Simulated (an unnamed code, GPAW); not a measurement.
# stilbene-4,4'-dithiol between two Pt chains: current against bias, fitted and tested on a withheld row

System: stilbene-4,4'-dithiol between two Pt chains, 16 Pt, 2 S, 10 H and 14 C in the cell. Cell as run: a = 13.391, b = 10.821, c = 50.867 Å, angles 90.0, 90.0, 90.0°, 42 atoms.

Method: unnamed-code plane waves; relaxation of the junction with the lead ends held; GPAW LCAO, PAW setups; Landauer transmission from Green's functions with principal layers (ASE), zero bias (GPAW 26.7.0). Settings shared by all rows: DZP basis, PBE, grid spacing 0.2 Å, smearing width 0.1 eV, energies (-2, 2, 0.025) eV, broadening 0.0001 eV, 1×1×2 SCF mesh, 10 k-points along the leads, period 12 Å, temperature 300 K. The run had no spin polarisation, so a magnetic state, which chains and small molecules with open shells often have, wasn't tested. Spin-orbit coupling is left out, which matters for the heavy atoms here. Semilocal functionals put molecular levels too near the Fermi level, so such conductances usually come out too high, and chain electrodes have a sharper density of states than real ones. The currents use the zero-bias T(E) throughout, which holds only while the bias is small against the distance to the nearest feature.

Current through one cell, from the zero-bias transmission. not self-consistent under bias; the bias window is split evenly.

The table, with one value held back:

```csv
bias (V),current (μA)
0.1,6.03
0.2,11.32
0.5,25.67
1,?
1.5,46.07
2,49.29
```

Q: What current should the row at bias = 1 V hold? Fit a suitable law to the other rows.

**Law.** With a transmission fixed at zero bias and a window split evenly, the current is odd in the bias: the first term is the conductance and the next ones follow the change of the transmission across the window. In symbols, I = c1 V + c3 V³ + c5 V⁵, with current in μA.

**Fit.** Least squares on 5 rows gives c1 = 55.5902, c3 = -15.3387 and c5 = 1.9007.

| bias (V) | computed | fit | computed − fit |
| --- | --- | --- | --- |
| 0.1 | 6.03 | 5.544 | 0.486 |
| 0.2 | 11.32 | 10.996 | 0.324 |
| 0.5 | 25.67 | 25.937 | -0.267 |
| 1.5 | 46.07 | 46.051 | 0.019 |
| 2 | 49.29 | 49.293 | -0.003 |

In this fit the linear term is a conductance of 0.717 G₀ (G₀ = 77.48 μS).

**Prediction.** At bias = 1 V the law predicts 42.152 μA. The computed value is 41.23 μA, 0.922 below the prediction (2.2 % of it). The row lies between fitted rows, so this is an interpolation. The miss is 3.2 times the rms residual of the fit, 0.287.

The run (GPAW, transmission, PBE, LCAO, H5Pt8C7S, 42 atoms, k-mesh 1×1×2, basis dzp, transverse mesh 1×1) took 16 min on 1 thread of Arm Neoverse N1, shared host.

[Logs are printed without paths, hosts, clocks, repeated set-up lines and the standing remarks that a program may print on its own settings, such as how far it seeks lower states.]

[Hosts, paths, dates, database ids (printed as entryN), source tags and the programs' standing remarks are cut or masked in the printed files.]
